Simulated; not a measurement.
## Simulated STM of 1T-SiSTe, 2 layers, AB

What would an STM show on 1T-SiSTe, 2 layers, AB at several biases?

Main program and level: unnamed code; plane-wave DFT, PBE-D4, built-in PAW, in the first sound run; inputs show where later runs differ.

This is a report of a sequence of runs, with most program output left out.

**1. Set-up**

The cell holds 6 atoms: 2 Te, 2 Si and 2 S. Its edges and angles: a = 3.361 Å, b = 3.361 Å, c = 46.560 Å, α = 90.0°, β = 90.0°, γ = 120.0°. Vacuum lies along c.

**2. Relaxation**

The starting cell is a guess, so the in-plane lattice and the atoms are relaxed first, with the slab cut off from its images along the normal.

input.yaml reads:

```yaml
crystal:
  lattice:
    - [3.3612985, 0.0, 0.0]
    - [-1.68064925, 2.9109698907, 0.0]
    - [0.0, 0.0, 46.5595576959]
  atoms:
    - { symbol: Te, position: [0.6666666667, 0.3333333333, 0.4166706249] }
    - { symbol: Si, position: [0.0, 0.0, 0.4469619706] }
    - { symbol: S, position: [0.3333333333, 0.6666666667, 0.466172359] }
    - { symbol: Te, position: [0.0, 0.0, 0.533827641] }
    - { symbol: Si, position: [0.3333333333, 0.6666666667, 0.5641189866] }
    - { symbol: S, position: [0.6666666667, 0.3333333333, 0.5833293751] }
  periodic: [true, true, false]
kpoints:
  mp_grid: { grid: [9, 9, 1] }
hamiltonian:
  xc: pbe
  dispersion: d4
scf:
  occupations: { method: fermi_dirac, width: 0.05 }
  convergence: { dr2_threshold: 1.0e-09 }
relax:
  f_tol: 0.015
  max_steps: 90
  cell: {}
output:
  write_potential: true
  write_density: true
  volumetric_format: npy
```

Started as:

```bash
> dft run input.yaml --threads 2 --pin off --max-ram 3072MiB --backend cpu --events-out ev --progress --plain --runs-dir out
```

Elapsed: 2.9 min, on 2 threads of Arm Neoverse N1, shared host; peak memory 0.66 GiB.

Relaxation path:

| step | energy less that of the first step (eV) | largest force component (eV/Å) | volume (Å³) |
| --- | --- | --- | --- |
| 1 | 0.0000 | 5.8777 | 455.57 |
| 2 | -3.3721 | 3.0044 | 467.00 |
| 3 | -4.2454 | 1.0787 | 470.13 |
| 4 | -4.5310 | 0.4024 | 485.43 |
| 5 | -4.5720 | 0.1625 | 489.28 |
| 6 | -4.5768 | 0.0919 | 490.75 |
| 7 | -4.5787 | 0.0563 | 489.82 |
| 8 | -4.5788 | 0.0026 | 489.91 |
| 9* | -4.5804 | 0.0025 | 489.91 |

Relaxation steps marked * repeat the geometry before them on a plane-wave basis chosen anew for their cell, so energy and pressure can jump there.

Forces are held to the 6 operations that the run works with; a distortion that breaks them can't arise in this run.

| cell as run | before | after | change |
| --- | --- | --- | --- |
| a (Å) | 3.361 | 3.486 | +3.7 % |
| b (Å) | 3.361 | 3.486 | +3.7 % |

The atoms that moved most (Å, along periodic axes as changes of fractional coordinates times the final cell, across vacuum about the mean position):

| atom | dx | dy | dz | length |
| --- | --- | --- | --- | --- |
| S6 | 0.000 | 0.000 | 0.747 | 0.747 |
| Te1 | 0.000 | 0.000 | -0.739 | 0.739 |
| Si2 | 0.000 | 0.000 | -0.395 | 0.395 |
| Si5 | 0.000 | 0.000 | 0.391 | 0.391 |
| S3 | 0.000 | 0.000 | -0.036 | 0.036 |
| Te4 | 0.000 | 0.000 | 0.032 | 0.032 |

Final coordinates:

```cif
data_structure
_symmetry_space_group_name_H-M 'P 1'
_symmetry_Int_Tables_number 1
_cell_length_a 3.4857
_cell_length_b 3.4857
_cell_length_c 46.5596
_cell_angle_alpha 90.000
_cell_angle_beta 90.000
_cell_angle_gamma 120.000
_cell_volume 489.91
loop_
_atom_site_label
_atom_site_type_symbol
_atom_site_fract_x
_atom_site_fract_y
_atom_site_fract_z
_atom_site_occupancy
Te1 Te 0.66667 0.33333 0.40079 1
Si2 Si 0.00000 0.00000 0.43848 1
S3 S 0.33333 0.66667 0.46540 1
Te4 Te 0.00000 0.00000 0.53451 1
Si5 Si 0.33333 0.66667 0.57252 1
S6 S 0.66667 0.33333 0.59938 1
```

Numbers from this step:

- energy at zero smearing: -17038.5423 eV

The lattice constant a goes from 3.361 to 3.486 Å.

**3. Images and spectra**

This step: plane-wave DFT, PBE-D4, built-in PAW; Tersoff-Hamann images.

In the Tersoff-Hamann model the current follows the density of the states between the Fermi level and the bias, at the tip's place. That density is a faint tail, so the mesh is dense, empty bands are added and converged tightly, and narrow windows give the spectrum.

The cell differs from the one that the last finished run ended in (c 46.560 → 26.246 Å).

input.yaml reads:

```yaml
crystal:
  lattice:
    - [3.4856747751, 0.0, 0.0]
    - [-1.7428373875, 3.0186829045, 0.0]
    - [0.0, 0.0, 26.2460349098]
  atoms:
    - { symbol: Te, position: [0.6666666667, 0.3333333333, 0.323858443] }
    - { symbol: Si, position: [0.0, 0.0, 0.3907076395] }
    - { symbol: S, position: [0.3333333333, 0.6666666667, 0.438472205] }
    - { symbol: Te, position: [0.0, 0.0, 0.5610764387] }
    - { symbol: Si, position: [0.3333333333, 0.6666666667, 0.6284996551] }
    - { symbol: S, position: [0.6666666667, 0.3333333333, 0.676141557] }
kpoints:
  mp_grid: { grid: [24, 24, 1] }
hamiltonian:
  xc: pbe
  dispersion: d4
scf:
  occupations: { method: fermi_dirac, width: 0.05 }
  convergence: { dr2_threshold: 1.0e-09 }
  n_extra_bands: 13
efield:
  axis: 3
  dipole_correction: true
  ramp_position: 0.97
  ramp_width: 0.06
output:
  band_densities:
    - { e_range: [-1.0, 0] }
    - { e_range: [-1.5, 0] }
    - { e_range: [-2.5, 0] }
    - { e_range: [0, 1.0] }
    - { e_range: [0, 1.5] }
    - { e_range: [0, 2.5] }
    - { e_range: [-3.0, -2.8] }
    - { e_range: [-2.8, -2.6] }
    - { e_range: [-2.6, -2.4] }
    - { e_range: [-2.4, -2.2] }
    - { e_range: [-2.2, -2.0] }
    - { e_range: [-2.0, -1.8] }
    - { e_range: [-1.8, -1.6] }
    - { e_range: [-1.6, -1.4] }
    - { e_range: [-1.4, -1.2] }
    - { e_range: [-1.2, -1.0] }
    - { e_range: [-1.0, -0.8] }
    - { e_range: [-0.8, -0.6] }
    - { e_range: [-0.6, -0.4] }
    - { e_range: [-0.4, -0.2] }
    - { e_range: [-0.2, 0.0] }
    - { e_range: [0.0, 0.2] }
    - { e_range: [0.2, 0.4] }
    - { e_range: [0.4, 0.6] }
    - { e_range: [0.6, 0.8] }
    - { e_range: [0.8, 1.0] }
    - { e_range: [1.0, 1.2] }
    - { e_range: [1.2, 1.4] }
    - { e_range: [1.4, 1.6] }
    - { e_range: [1.6, 1.8] }
    - { e_range: [1.8, 2.0] }
    - { e_range: [2.0, 2.2] }
    - { e_range: [2.2, 2.4] }
    - { e_range: [2.4, 2.6] }
    - { e_range: [2.6, 2.8] }
    - { e_range: [2.8, 3.0] }
  band_residual_tolerance: 0.0001
  dos: { projected: true, e_range: [-5, 4] }
  write_potential: true
  write_density: true
  volumetric_format: npy
```

Run time: 81 s. Hardware: 2 threads; peak memory 0.95 GiB.

This step gave:

| Item | Value |
| --- | --- |
| energy at zero smearing | -17038.5327 eV |
| work function, upper face | 5.058 eV |
| work function, lower face | 4.306 eV |
| dipole along the normal | -0.04375 e·Å |
| decay constant at -1 V | 1.342 Å⁻¹ |
| decay constant at -1.5 V | 1.380 Å⁻¹ |
| decay constant at -2.5 V | 1.426 Å⁻¹ |
| decay constant at +1 V | 1.357 Å⁻¹ |
| decay constant at +1.5 V | 1.172 Å⁻¹ |
| decay constant at +2.5 V | 1.054 Å⁻¹ |
| step between the vacuum levels | 0.7524 eV |

Tip height over the top atom over a1 and a2. Constant current at the density 1.558e-04 e/Å^3, sample bias +1.5 V.

Values in Å, 12 rows by 16 columns, each cell a mean:
```
2.51 2.51 2.51 2.50 2.50 2.49 2.49 2.48 2.48 2.49 2.49 2.50 2.51 2.51 2.51 2.51
2.51 2.51 2.49 2.48 2.47 2.46 2.45 2.45 2.46 2.47 2.48 2.49 2.50 2.51 2.51 2.52
2.51 2.50 2.48 2.46 2.44 2.43 2.43 2.43 2.44 2.46 2.48 2.50 2.51 2.52 2.52 2.52
2.51 2.49 2.46 2.44 2.42 2.41 2.42 2.43 2.45 2.47 2.50 2.51 2.53 2.53 2.53 2.52
2.50 2.48 2.46 2.44 2.42 2.42 2.43 2.45 2.47 2.49 2.51 2.52 2.53 2.53 2.53 2.52
2.50 2.48 2.46 2.44 2.43 2.44 2.46 2.48 2.50 2.51 2.52 2.52 2.52 2.52 2.52 2.51
2.50 2.48 2.47 2.46 2.46 2.47 2.49 2.50 2.51 2.51 2.51 2.51 2.51 2.52 2.51 2.51
2.51 2.49 2.48 2.48 2.49 2.50 2.51 2.52 2.52 2.51 2.51 2.51 2.51 2.52 2.52 2.52
2.51 2.50 2.50 2.50 2.51 2.52 2.53 2.53 2.52 2.51 2.51 2.51 2.52 2.53 2.53 2.52
2.51 2.51 2.51 2.52 2.53 2.53 2.53 2.53 2.52 2.51 2.52 2.52 2.53 2.53 2.53 2.52
2.51 2.51 2.51 2.52 2.53 2.53 2.53 2.52 2.52 2.51 2.52 2.52 2.53 2.53 2.52 2.52
2.51 2.51 2.51 2.52 2.52 2.52 2.51 2.51 2.50 2.51 2.51 2.52 2.52 2.52 2.51 2.51
```
Columns: a1 from 0 to 0.958; rows upwards: a2 from 0 to 0.958.

Tip height over the top atom over a1 and a2. Constant current at the density 3.878e-06 e/Å^3, sample bias +1.5 V.

Values in Å, 12 rows by 16 columns, each cell a mean:
```
4.045 4.040 4.031 4.020 4.005 3.995 3.984 3.980 3.981 3.987 3.998 4.010 4.024 4.034 4.042 4.045
4.036 4.028 4.016 4.005 3.990 3.981 3.974 3.973 3.978 3.987 4.000 4.012 4.025 4.033 4.039 4.040
4.020 4.012 3.999 3.988 3.975 3.969 3.966 3.968 3.976 3.986 4.000 4.011 4.021 4.026 4.029 4.027
4.003 3.995 3.983 3.974 3.965 3.962 3.963 3.968 3.977 3.986 3.998 4.006 4.013 4.016 4.015 4.011
3.989 3.982 3.974 3.968 3.964 3.963 3.966 3.972 3.980 3.986 3.994 3.998 4.002 4.002 4.000 3.996
3.983 3.979 3.975 3.972 3.971 3.972 3.975 3.979 3.983 3.986 3.988 3.990 3.990 3.990 3.989 3.986
3.986 3.986 3.985 3.985 3.985 3.985 3.985 3.986 3.985 3.984 3.983 3.982 3.982 3.983 3.985 3.986
3.998 4.000 4.002 4.002 4.001 3.998 3.995 3.991 3.986 3.982 3.979 3.979 3.981 3.985 3.990 3.994
4.014 4.018 4.019 4.018 4.014 4.009 4.001 3.994 3.986 3.981 3.980 3.981 3.987 3.994 4.002 4.009
4.031 4.033 4.033 4.029 4.022 4.015 4.004 3.995 3.986 3.983 3.984 3.988 3.998 4.007 4.018 4.024
4.042 4.043 4.040 4.034 4.023 4.014 4.001 3.992 3.986 3.985 3.990 3.997 4.010 4.020 4.031 4.038
4.047 4.045 4.039 4.030 4.017 4.006 3.994 3.987 3.984 3.986 3.995 4.005 4.019 4.029 4.040 4.045
```
Columns: a1 from 0 to 0.958; rows upwards: a2 from 0 to 0.958.

Tip height over the top atom over a1 and a2. Constant current at the density 1.305e-04 e/Å^3, sample bias -1.5 V.

Ten even steps from '0' (2.26 Å) to '9' (2.68 Å):
```
223333444555555444333322
233333344444444433333322
333333333333333333333333
333332222222222233333333
433322211111122233344444
443322110001122334455555
544321100001123445556655
544321000001234456666666
554321000012345566777766
654321000123456677888776
654321111234567788888877
654321112345677889998877
654322223456778999999877
654322234567789999999877
544322344567899999999876
543333345678899999998876
543333456678999999998766
433333456788999999988765
433334556788999999887655
333334566788899988876654
333334566778888887766543
222334556677777776655433
222334556667777666554332
222334455566666555443322
```
Columns: a1 from 0 to 0.958; rows upwards: a2 from 0 to 0.958.

Tip height over the top atom over a1 and a2. Constant current at the density 2.114e-06 e/Å^3, sample bias -1.5 V.

Ten even steps from '_' (3.93 Å) to '@' (4.07 Å):
```
----------============================----------
------------------------------------------------
------------::::::::::::::::::::------------====
==--------::::::..........::::::--------========
====----::::......____......::::----============
====--::::....__________....::::--======++++++==
====--::::..____________..::::--====++++++++++++
++==--::....__________....::--==++++**********++
++==--::..____________..::--==++++****####****++
++==--::..__________..::--==++****##########****
++==--::....____....::--==++**####%%%%%%%%####**
++==--::..........::--==++**##%%%%%%%%%%%%%%##**
++==--::::....::::--==++**##%%%%@@@@@@@@%%%%##**
++==--::::::::::--==++**##%%%%@@@@@@@@@@%%%%##**
++==--::::::::--==++**##%%%%@@@@@@@@@@@@%%%%##**
++==----------==++++**##%%@@@@@@@@@@@@@@%%##**++
====--------====++**##%%%%@@@@@@@@@@@@%%%%##**++
====------====++****##%%%%@@@@@@@@@@%%%%##****++
==--------====++**####%%%%@@@@@@@@%%%%####**++==
==------====++++**####%%%%%%%%%%%%%%####**++++==
--------====++++****####%%%%%%%%####****++++====
------======++++******##########******++++======
------========++++++************++++++========--
--------========++++++++++++++++++========------
```
Columns: a1 from 0 to 0.958; rows upwards: a2 from 0 to 0.958.

Density over a1 and a2. Constant height 4 Å over the top atom, sample bias -1 V.

Ten even steps from '_' (1.15 × 1e-6 e/Å³) to '@' (1.55 × 1e-6 e/Å³):
```
@@@@@@%%%%##**++++============++++**##%%%%@@@@@@
@@@@%%%%##**++====----------====++**##%%%%@@@@@@
@@%%%%##**++==----::::::::----==++**##%%%%@@@@@@
%%%%##**++==--::::......::::--==++**##%%%%@@@@@@
%%##**++==--::....____....::--==++**##%%%%%%%%%%
##**++==--::..__________..::--==++**##%%%%%%%%%%
**++==--::..____________..::--==++**##%%%%%%%%##
**++==--::..__________..::--==++**####%%%%%%####
++==--::..____________..::--==++**####%%%%####**
++==--::..__________..::--==++**####%%%%%%####**
++==--::....____....::--==++****####%%%%####****
++==--::::......::::--==++++**####%%%%%%####**++
++==----::::::::----==++++**####%%%%%%%%####**++
++====----------====++****####%%%%%%%%%%####****
++++============++++****####%%%%%%%%%%%%####****
**++++++++++++++****######%%%%%%%%%%%%%%######**
****************########%%%%%%%%%%%%%%%%########
####################%%%%%%%%%%%%%%%%%%%%%%######
%%%%%%%%%%%%%%%%%%%%%%%%%%%%%%%%%%%%%%%%%%%%%%%%
%%%%%%%%%%%%%%%%%%%%%%##############%%%%%%%%%%%%
@@@@@@@@@@%%%%%%%%####################%%%%%%%%@@
@@@@@@@@@@%%%%%%######**********######%%%%%%@@@@
@@@@@@@@@@%%%%####******++++******####%%%%@@@@@@
@@@@@@@@%%%%##****++++++++++++++****##%%%%@@@@@@
```
Columns: a1 from 0 to 0.958; rows upwards: a2 from 0 to 0.958.

Table of local density of states 4 A over the top atom by energy, zero at the Fermi level; values in e/(Å³ eV):

| energy (eV) | mean over the cell | over S (atom 6) | over Si (atom 5) | over Te (atom 4) |
| --- | --- | --- | --- | --- |
| -2.90 | 3.5e-6 | 4.4e-6 | 3.1e-6 | 3.1e-6 |
| -2.50 | 4.7e-6 | 7.6e-6 | 3.4e-6 | 3.1e-6 |
| -2.10 | 9.0e-6 | 1.1e-5 | 8.1e-6 | 8.0e-6 |
| -1.70 | 6.7e-6 | 9.5e-6 | 5.6e-6 | 5.0e-6 |
| -1.30 | 1.7e-6 | 2.7e-6 | 1.4e-6 | 9.2e-7 |
| -0.90 | 1.9e-6 | 2.2e-6 | 1.7e-6 | 1.7e-6 |
| -0.50 | 8.8e-7 | 9.5e-7 | 6.3e-7 | 1.0e-6 |
| -0.10 | 1.6e-6 | 1.5e-6 | 1.2e-6 | 2.1e-6 |
| 0.10 | 1.4e-6 | 1.4e-6 | 8.1e-7 | 1.9e-6 |
| 0.50 | 1.8e-6 | 1.5e-6 | 1.4e-6 | 2.4e-6 |
| 0.90 | 2.4e-6 | 2.1e-6 | 2.4e-6 | 2.6e-6 |
| 1.30 | 3.7e-6 | 3.6e-6 | 3.5e-6 | 3.9e-6 |
| 1.70 | 1.0e-5 | 1.1e-5 | 9.8e-6 | 9.7e-6 |
| 2.10 | 0 | 0 | 0 | 0 |
| 2.50 | 0 | 0 | 0 | 0 |
| 2.90 | 5.8e-6 | 4.7e-6 | 5.8e-6 | 6.9e-6 |

States from -2.5 to 0 eV. Table of planar mean of the window's density by height over the top atom:

| height over the top atom (Å) | planar mean of the window's density (e/Å³) |
| --- | --- |
| 1.50 | 0.00788 |
| 1.75 | 0.00396 |
| 2.00 | 0.00197 |
| 2.25 | 9.8e-4 |
| 2.50 | 4.8e-4 |
| 2.75 | 2.4e-4 |
| 3.00 | 1.2e-4 |
| 3.25 | 5.8e-5 |
| 3.50 | 2.8e-5 |
| 3.75 | 1.4e-5 |
| 4.00 | 6.8e-6 |
| 4.25 | 3.3e-6 |
| 4.50 | 1.6e-6 |
| 4.75 | 8.0e-7 |
| 5.00 | 3.9e-7 |
| 5.25 | 1.9e-7 |
| 5.50 | 9.5e-8 |
| 5.75 | 4.7e-8 |
| 6.00 | 2.3e-8 |
| 6.25 | 1.2e-8 |
| 6.50 | 5.8e-9 |
| 6.75 | 2.9e-9 |
| 7.00 | 1.4e-9 |

Projected DOS per atom over height of the atomic layer and energy from the Fermi level. Layers: Te Si S Te Si S from below.

Ten even steps from '_' (0.00 states/eV) to '@' (1.37 states/eV), each cell a mean:
```
--%%::--@@--
--%%::::**::
..--..__::__
____________
____________
..::....::::
..::....::..
::::..::--::
----..----..
--::..--::..
--....--....
==....==....
++__::++__::
++__--##__==
@@__++%%..++
@@..++##..**
++..**==..**
::..==::..==
::::++--::##
====@@--==%%
----**::--++
::::==::--++
```
Columns: height of the atomic layer (Å) from 8.5 to 17.7 (not evenly spaced); rows upwards: energy from the Fermi level (eV) from -4.97 to 3.92.

Band density in the ca plane at fractional y = 0.000, with atoms of Si and Te within 0.2 Å of it.

Values in Å⁻³, 5 rows by 16 columns, each cell a mean:
```
0.000 0.000 0.000 0.000 0.002 0.010 0.023 0.025 0.010 0.002 0.004 0.026 0.036 0.017 0.005 0.005
0.000 0.000 0.000 0.000 0.006 0.036 0.039 0.018 0.010 0.008 0.004 0.028 0.045 0.021 0.008 0.009
0.000 0.000 0.000 0.000 0.007 0.047 0.042 0.008 0.014 0.013 0.003 0.013 0.023 0.017 0.009 0.012
0.000 0.000 0.000 0.000 0.005 0.028 0.037 0.024 0.009 0.005 0.004 0.033 0.051 0.021 0.007 0.008
0.000 0.000 0.000 0.000 0.002 0.006 0.018 0.020 0.010 0.001 0.003 0.020 0.028 0.014 0.005 0.004
```
Columns run along c (16.0 Å, from fractional 0.11 to 0.72 of the cell), rows up along a (3.5 Å). Atoms in or near the plane, at fractional coordinates: Si at (0.39, 0.00), Te at (0.56, 0.00).

Band density in the ca plane at fractional y = 0.000, with atoms of Si and Te within 0.2 Å of it.

Values in Å⁻³, 5 rows by 16 columns, each cell a mean:
```
0.000 0.000 0.000 0.000 0.004 0.015 0.033 0.031 0.011 0.003 0.011 0.050 0.058 0.034 0.006 0.006
0.000 0.000 0.000 0.001 0.009 0.052 0.057 0.023 0.014 0.012 0.006 0.044 0.066 0.030 0.012 0.015
0.000 0.000 0.000 0.001 0.012 0.068 0.061 0.011 0.020 0.018 0.004 0.020 0.034 0.023 0.016 0.021
0.000 0.000 0.000 0.001 0.008 0.041 0.052 0.030 0.012 0.008 0.008 0.054 0.076 0.033 0.009 0.012
0.000 0.000 0.000 0.000 0.003 0.009 0.026 0.024 0.011 0.002 0.011 0.043 0.048 0.032 0.006 0.005
```
Columns run along c (16.0 Å, from fractional 0.11 to 0.72 of the cell), rows up along a (3.5 Å). Atoms in or near the plane, at fractional coordinates: Si at (0.39, 0.00), Te at (0.56, 0.00).

(Part 1 of 2 ends here.)

[Logs are printed without paths, hosts, clocks, repeated set-up lines and the standing remarks that a program may print on its own settings, such as how far it seeks lower states.]

[Hosts, paths, dates, database ids (printed as entryN), source tags and the programs' standing remarks are cut or masked in the printed files.]
